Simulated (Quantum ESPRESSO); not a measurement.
**GaCo: valence-band photoemission**

Wanted: projected DOS of GaCo, weighted into photoemission and X-ray emission spectra, at several levels of theory.

Calculated with Quantum ESPRESSO 7.5; DFT, PBEsol, plane waves, ultrasoft GBRV pseudopotentials, scalar-relativistic, in the first sound run; inputs show where later runs differ.

## (1) The starting structure

The structure is cubic, space group Pm-3m (No. 221). Conventional cell: a = 2.878 Å, b = 2.878 Å, c = 2.878 Å, α = 90.00°, β = 90.00°, γ = 90.00°. Nearest to Ga lie 8 Co at 2.49 Å. Nearest to Co lie 8 Ga at 2.49 Å. Farther neighbours are not listed.

## (2) The base run: self-consistent run

First the self-consistent run; potential, DOS and bands follow from it in later steps.

scf.in reads:

```
&control
  calculation = 'scf'
  prefix = 'pes'
  outdir = './tmp'
  pseudo_dir = './pp'
  tprnfor = .true.
  tstress = .true.
/
&system
  ibrav = 0
  nat = 2
  ntyp = 2
  ecutwfc = 40.0
  ecutrho = 200.0
  occupations = 'smearing'
  nbnd = 27
  smearing = 'fd'
  degauss = 0.00367
  nspin = 2
  starting_magnetization(2) = 0.118
/
&electrons
  conv_thr = 1.2e-08
  mixing_beta = 0.3
  electron_maxstep = 120
/
ATOMIC_SPECIES
Ga 69.7230 ga_pbesol_v1.4.uspp.F.UPF
Co 58.9332 co_pbesol_v1.2.uspp.F.UPF
CELL_PARAMETERS angstrom
 2.878000000 0.000000000 0.000000000
 0.000000000 2.878000000 0.000000000
 0.000000000 0.000000000 2.878000000
ATOMIC_POSITIONS crystal
Ga 0.500000000 0.500000000 0.500000000
Co 0.000000000 0.000000000 0.000000000
K_POINTS automatic
14 14 14 0 0 0
```

Run with:

```sh
$ OMP_NUM_THREADS=1 mpirun -n 4 pw.x -nk 4 -in scf.in > scf.out
```

The program printed:

```text
Program PWSCF v.7.5 starts

     This program is part of the open-source Quantum ESPRESSO suite
     for quantum simulation of materials; please cite
         "P. Giannozzi et al., J. Phys.:Condens. Matter 21 395502 (2009);
         "P. Giannozzi et al., J. Phys.:Condens. Matter 29 465901 (2017);
         "P. Giannozzi et al., J. Chem. Phys. 152 154105 (2020);
          URL
     in publications or presentations arising from this work. More details at

     Parallel version (MPI & OpenMP), running on       4 processor cores
     Number of MPI processes:                 4
     Threads/MPI process:                     1

     MPI processes distributed on     1 nodes
     44479 MiB available memory on the printing compute node when the environment starts

     Current dimensions of program PWSCF are:
     Max number of different atomic species (ntypx) = 10
     Max number of k-points (npk) =  40000
     Max angular momentum in pseudopotentials (lmaxx) =  4
     Message from routine setup:
     using ibrav=0 with symmetry is DISCOURAGED, use correct ibrav instead

     K-points division:     npool     =       4
     Subspace diagonalization in iterative solution of the eigenvalue problem:
     a serial algorithm will be used

     G-vector sticks info
     --------------------
     sticks:   dense  smooth     PW     G-vecs:    dense   smooth      PW
     Sum         481     373    129                 7689     5449    1045

     Using Slab Decomposition

     bravais-lattice index     =            0
     lattice parameter (alat)  =       5.4386  a.u.
     unit-cell volume          =     160.8677 (a.u.)^3
     number of atoms/cell      =            2
     number of atomic types    =            2
     number of electrons       =        36.00
     number of Kohn-Sham states=           27
     kinetic-energy cutoff     =      40.0000  Ry
     charge density cutoff     =     200.0000  Ry
     scf convergence threshold =      1.2E-08
     mixing beta               =       0.3000
     number of iterations used =            8  plain     mixing
     Exchange-correlation= SLA  PW   PSX  PSC
                           (   1   4  10   8   0   0   0)

     celldm(1)=   5.438632  celldm(2)=   0.000000  celldm(3)=   0.000000
     celldm(4)=   0.000000  celldm(5)=   0.000000  celldm(6)=   0.000000

     crystal axes: (cart. coord. in units of alat)
               a(1) = (   1.000000   0.000000   0.000000 )
               a(2) = (   0.000000   1.000000   0.000000 )
               a(3) = (   0.000000   0.000000   1.000000 )

     reciprocal axes: (cart. coord. in units 2 pi/alat)
               b(1) = (  1.000000  0.000000  0.000000 )
               b(2) = (  0.000000  1.000000  0.000000 )
               b(3) = (  0.000000  0.000000  1.000000 )

     PseudoPot. # 1 for Ga read from file:
     ./pp/ga_pbesol_v1.4.uspp.F.UPF
     Pseudo is Ultrasoft + core correction, Zval = 19.0
     Generated by new atomic code, or converted to UPF format
     Using radial grid of  871 points,  6 beta functions with:
                l(1) =   0
                l(2) =   0
                l(3) =   1
                l(4) =   1
                l(5) =   2
                l(6) =   2
     Q(r) pseudized with  8 coefficients,  rinner =    1.250   1.250   1.250
                                                       1.250   1.250

     PseudoPot. # 2 for Co read from file:
     ./pp/co_pbesol_v1.2.uspp.F.UPF
     Pseudo is Ultrasoft + core correction, Zval = 17.0
     Generated by new atomic code, or converted to UPF format
     Using radial grid of  863 points,  6 beta functions with:
                l(1) =   0
                l(2) =   0
                l(3) =   1
                l(4) =   1
                l(5) =   2
                l(6) =   2
     Q(r) pseudized with  8 coefficients,  rinner =    1.200   1.200   1.200
                                                       1.200   1.200

     atomic species   valence    mass     pseudopotential
     Ga               19.00    69.72300     Ga( 1.00)
     Co               17.00    58.93320     Co( 1.00)

     Starting magnetic structure
     atomic species   magnetization
     Ga              0.000
     Co              0.118

     48 Sym. Ops., with inversion, found

   Cartesian axes

     site n.     atom                  positions (alat units)
         1        Ga     tau(   1) = (   0.5000000   0.5000000   0.5000000  )
         2        Co     tau(   2) = (   0.0000000   0.0000000   0.0000000  )

     number of k points=   120  Fermi-Dirac smearing, width (Ry)=  0.0037

     Number of k-points >= 100: set verbosity='high' to print them.

     Dense  grid:     7689 G-vectors     FFT dimensions: (  25,  25,  25)

     Smooth grid:     5449 G-vectors     FFT dimensions: (  24,  24,  24)

     Estimated max dynamical RAM per process >      33.37 MB

     Estimated total dynamical RAM >     122.22 MB

     Check: negative core charge=   -0.000032
     Generating pointlists ...
     new r_m :   0.3572 (alat units)  1.9429 (a.u.) for type    1
     new r_m :   0.3572 (alat units)  1.9429 (a.u.) for type    2

     Initial potential from superposition of free atoms

     starting charge      34.0000, renormalised to      36.0000
     Starting wfcs are   25 randomized atomic wfcs +    2 random wfcs

     total cpu time spent up to now is        1.0 secs

     per-process dynamical memory:    31.9 Mb

     Self-consistent Calculation

     iteration #  1     ecut=    40.00 Ry     beta= 0.30
     Davidson diagonalization with overlap
     ethr =  1.00E-02,  avg # of iterations =  4.8

     total cpu time spent up to now is        3.4 secs

     total energy              =    -709.62351949 Ry
     estimated scf accuracy    <      15.27205891 Ry

     total magnetization       =     1.44 Bohr mag/cell
     absolute magnetization    =     1.60 Bohr mag/cell

     iteration #  2     ecut=    40.00 Ry     beta= 0.30
     Davidson diagonalization with overlap
     ethr =  1.00E-02,  avg # of iterations =  2.0

     total cpu time spent up to now is        5.3 secs

     total energy              =    -712.60438283 Ry
     estimated scf accuracy    <       3.18359814 Ry

     total magnetization       =     0.30 Bohr mag/cell
     absolute magnetization    =     0.45 Bohr mag/cell

     iteration #  3     ecut=    40.00 Ry     beta= 0.30
     Davidson diagonalization with overlap
     ethr =  8.84E-03,  avg # of iterations =  1.9

     total cpu time spent up to now is        6.8 secs

     total energy              =    -713.17442887 Ry
     estimated scf accuracy    <       1.15443485 Ry

     total magnetization       =     0.98 Bohr mag/cell
     absolute magnetization    =     1.25 Bohr mag/cell

     iteration #  4     ecut=    40.00 Ry     beta= 0.30
     Davidson diagonalization with overlap
     ethr =  3.21E-03,  avg # of iterations =  1.0

     total cpu time spent up to now is        8.2 secs

     total energy              =    -713.29758446 Ry
     estimated scf accuracy    <       0.02892704 Ry

     total magnetization       =     0.73 Bohr mag/cell
     absolute magnetization    =     0.98 Bohr mag/cell

     iteration #  5     ecut=    40.00 Ry     beta= 0.30
     Davidson diagonalization with overlap
     ethr =  8.04E-05,  avg # of iterations =  2.5

     total cpu time spent up to now is        9.9 secs

     total energy              =    -713.30344806 Ry
     estimated scf accuracy    <       0.00570768 Ry

     total magnetization       =     0.49 Bohr mag/cell
     absolute magnetization    =     0.74 Bohr mag/cell

     iteration #  6     ecut=    40.00 Ry     beta= 0.30
     Davidson diagonalization with overlap
     ethr =  1.59E-05,  avg # of iterations =  1.9

     total cpu time spent up to now is       11.5 secs

     total energy              =    -713.30472273 Ry
     estimated scf accuracy    <       0.00463400 Ry

     total magnetization       =     0.44 Bohr mag/cell
     absolute magnetization    =     0.68 Bohr mag/cell

     iteration #  7     ecut=    40.00 Ry     beta= 0.30
     Davidson diagonalization with overlap
     ethr =  1.29E-05,  avg # of iterations =  1.6

     total cpu time spent up to now is       13.1 secs

     total energy              =    -713.30685436 Ry
     estimated scf accuracy    <       0.00085983 Ry

     total magnetization       =     0.27 Bohr mag/cell
     absolute magnetization    =     0.43 Bohr mag/cell

     iteration #  8     ecut=    40.00 Ry     beta= 0.30
     Davidson diagonalization with overlap
     ethr =  2.39E-06,  avg # of iterations =  2.6

     total cpu time spent up to now is       14.8 secs

     total energy              =    -713.30706664 Ry
     estimated scf accuracy    <       0.00046053 Ry

     total magnetization       =     0.21 Bohr mag/cell
     absolute magnetization    =     0.33 Bohr mag/cell

     iteration #  9     ecut=    40.00 Ry     beta= 0.30
     Davidson diagonalization with overlap
     ethr =  1.28E-06,  avg # of iterations =  2.0

     total cpu time spent up to now is       16.4 secs

     total energy              =    -713.30764878 Ry
     estimated scf accuracy    <       0.00009131 Ry

     total magnetization       =     0.13 Bohr mag/cell
     absolute magnetization    =     0.18 Bohr mag/cell

     iteration # 10     ecut=    40.00 Ry     beta= 0.30
     Davidson diagonalization with overlap
     ethr =  2.54E-07,  avg # of iterations =  2.0

     total cpu time spent up to now is       18.1 secs

     total energy              =    -713.30759897 Ry
     estimated scf accuracy    <       0.00011032 Ry

     total magnetization       =     0.11 Bohr mag/cell
     absolute magnetization    =     0.15 Bohr mag/cell

     iteration # 11     ecut=    40.00 Ry     beta= 0.30
     Davidson diagonalization with overlap
     ethr =  2.54E-07,  avg # of iterations =  2.0

     total cpu time spent up to now is       19.7 secs

     total energy              =    -713.30770900 Ry
     estimated scf accuracy    <       0.00000831 Ry

     total magnetization       =     0.06 Bohr mag/cell
     absolute magnetization    =     0.08 Bohr mag/cell

     iteration # 12     ecut=    40.00 Ry     beta= 0.30
     Davidson diagonalization with overlap
     ethr =  2.31E-08,  avg # of iterations =  2.5

     total cpu time spent up to now is       21.5 secs

     total energy              =    -713.30772008 Ry
     estimated scf accuracy    <       0.00000124 Ry

     total magnetization       =     0.03 Bohr mag/cell
     absolute magnetization    =     0.03 Bohr mag/cell

     iteration # 13     ecut=    40.00 Ry     beta= 0.30
     Davidson diagonalization with overlap
     ethr =  3.43E-09,  avg # of iterations =  3.5

     total cpu time spent up to now is       23.5 secs

     total energy              =    -713.30776086 Ry
     estimated scf accuracy    <       0.00000070 Ry

     total magnetization       =    -0.00 Bohr mag/cell
     absolute magnetization    =     0.01 Bohr mag/cell

     iteration # 14     ecut=    40.00 Ry     beta= 0.30
     Davidson diagonalization with overlap
     ethr =  1.95E-09,  avg # of iterations =  2.0

     total cpu time spent up to now is       25.3 secs

     total energy              =    -713.30776423 Ry
     estimated scf accuracy    <       0.00000006 Ry

     total magnetization       =     0.00 Bohr mag/cell
     absolute magnetization    =     0.01 Bohr mag/cell

     iteration # 15     ecut=    40.00 Ry     beta= 0.30
     Davidson diagonalization with overlap
     ethr =  1.80E-10,  avg # of iterations =  1.9

     Magnetic moment per site  (integrated on atomic sphere of radius R)
     atom   1 (R=0.357)  charge= 17.2162  magn= -0.0001
     atom   2 (R=0.357)  charge= 15.6926  magn=  0.0022

     total cpu time spent up to now is       27.0 secs

     End of self-consistent calculation

     Number of k-points >= 100: set verbosity='high' to print the bands.

     the Fermi energy is    17.7779 ev

!    total energy              =    -713.30776444 Ry
     estimated scf accuracy    <          8.3E-09 Ry
     smearing contrib. (-TS)   =      -0.00082392 Ry
     internal energy E=F+TS    =    -713.30694053 Ry

     The total energy is F=E-TS. E is the sum of the following terms:
     one-electron contribution =    -442.84866430 Ry
     hartree contribution      =     244.42525421 Ry
     xc contribution           =     -80.52906569 Ry
     ewald contribution        =    -434.35446474 Ry

     total magnetization       =     0.00 Bohr mag/cell
     absolute magnetization    =     0.00 Bohr mag/cell

     convergence has been achieved in  15 iterations

     Forces acting on atoms (cartesian axes, Ry/au):

     atom    1 type  1   force =     0.00000000    0.00000000    0.00000000
     atom    2 type  2   force =     0.00000000    0.00000000    0.00000000

     Total force =     0.000000     Total SCF correction =     0.000000

     Computing stress (Cartesian axis) and pressure

          total   stress  (Ry/bohr**3)                   (kbar)     P=      -79.06
  -0.00053746   0.00000000   0.00000000          -79.06        0.00        0.00
   0.00000000  -0.00053746   0.00000000            0.00      -79.06        0.00
   0.00000000   0.00000000  -0.00053746            0.00        0.00      -79.06

     XML data file, charge density, pseudopotentials, collected wavefunctions

     Called by init_run:

     Called by electrons:

     Called by c_bands:

     Called by *egterg:

     Called by h_psi:
                                        0.00s GPU  (    2987 calls)

     General routines

     Parallel routines

=------------------------------------------------------------------------------=
   JOB DONE.
=------------------------------------------------------------------------------=
```

Elapsed: 28 s, on 4 MPI ranks of Arm Neoverse V1, shared host; 1.9 min of CPU time.

This step gave:

| Property | Result |
| --- | --- |
| free energy | -9705.0465 eV |
| Fermi energy | 17.78 eV |
| pressure | -7.906 GPa |
| site moments | -1.00e-4, 0.0022 μB |

The run ends at a pressure of -7.91 GPa.

(Part 1 of 10 ends here.)

[Logs are printed without paths, hosts, clocks, repeated set-up lines and the standing remarks that a program may print on its own settings, such as how far it seeks lower states.]

[Hosts, paths, dates, database ids (printed as entryN), source tags and the programs' standing remarks are cut or masked in the printed files.]

[Maps of the electrostatic potential energy from the unnamed code leave out the sawtooth potential of an applied field or a dipole correction, so their vacuum need not be flat; work functions include it.]

[Peak lists hold at most the 14 tallest peaks of each spectrum; further lines can be left out.]
